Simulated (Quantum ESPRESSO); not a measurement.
## How a distortion at fixed volume moves the moments of EuO: factor along z 0.92, ferro +

Quantum ESPRESSO 7.5; PBE with U = 6 eV on Eu f (atomic projectors); plane waves with SSSP 1.3 efficiency PBE potentials, no spin-orbit coupling.

It takes space group I4/mmm (No. 139, tetragonal). Conventional cell: a = 3.792 Å, b = 3.792 Å, c = 4.732 Å, α = 90.00°, β = 90.00°, γ = 90.00°. Eu has 6 O at 2.37 to 2.68 Å nearest. Nearest to O lie 6 Eu at 2.37 to 2.68 Å. Farther neighbours and most contacts between anions are not listed.

Spin moment in the atom's sphere by atom:

```tsv
atom	spin moment in the atom's sphere (μB)
Eu1	6.63
O2	-0.10
```

Numbers from this step:

- smearing term TS: 0.001481 eV
- pressure: 5.191 GPa
- magnetization: 7 μB
- absolute magnetization: 7.215 μB
- final state: ferromagnetic

What was run to get this?

The system, level and task follow from the heading and the kind of results. Meshes, cutoffs and thresholds can't be read from the results; these are the ones that the run used.

Lengths along Cartesian z scale by the factor and those normal to it by its inverse root. Atoms keep their fractional places. Seeded atoms are those given a starting moment.

File pw.in:

```
&CONTROL
  calculation = 'scf'
  prefix = 'pwscf'
  outdir = './tmp'
  pseudo_dir = './pseudo'
  disk_io = 'nowf'
  tprnfor = .true.
  tstress = .true.
/
&SYSTEM
  ibrav = 0
  celldm(1) = 8
  nat = 2
  ntyp = 2
  ecutwfc = 55
  ecutrho = 440
  nbnd = 22
  occupations = 'smearing'
  smearing = 'fd'
  degauss = 0.00367493
  nspin = 2
  starting_magnetization(1) = 0.4118
  starting_magnetization(2) = 0
/
&ELECTRONS
  conv_thr = 4d-09
  electron_maxstep = 150
  mixing_beta = 0.3
/
ATOMIC_SPECIES
Eu    151.9640 Eu.paw.z_17.atompaw.wentzcovitch.v1.2.upf
O      15.9990 O.pbe-n-kjpaw_psl.0.1.UPF
CELL_PARAMETERS alat
   0.0000000000000    0.6334114804836    0.5589431931418
   0.6334114804836    0.0000000000000    0.5589431931418
   0.6334114804836    0.6334114804836    0.0000000000000
ATOMIC_POSITIONS crystal
Eu      0.0000000000    0.0000000000    0.0000000000
O       0.5000000000    0.5000000000    0.5000000000
K_POINTS automatic
8 8 8 0 0 0
HUBBARD {atomic}
U Eu-4f 6.0000
```

Command:

```
OMP_NUM_THREADS=1 mpirun -n 4 pw.x -nk 4 -in pw.in > pw.out
```

Measured cost: 39 s on 4 MPI ranks of Arm Neoverse V1, shared host (Quantum ESPRESSO's pw.x, SCF, PBE+U, spin-polarised, EuO, 2 atoms, k-mesh 8×8×8, cutoff 748.3 eV).

[Logs and program files are shortened in this print: banners, set-up blocks, solver, clock and traceback lines can be left out without a mark of their own.]

[Logs are printed without paths, hosts, clocks, repeated set-up lines and the standing remarks that a program may print on its own settings, such as how far it seeks lower states.]

[Hosts, paths, dates, database ids (printed as entryN), source tags and the programs' standing remarks are cut or masked in the printed files.]

[Where a cell is said to come from a database of computed structures, the database is the Materials Project.]
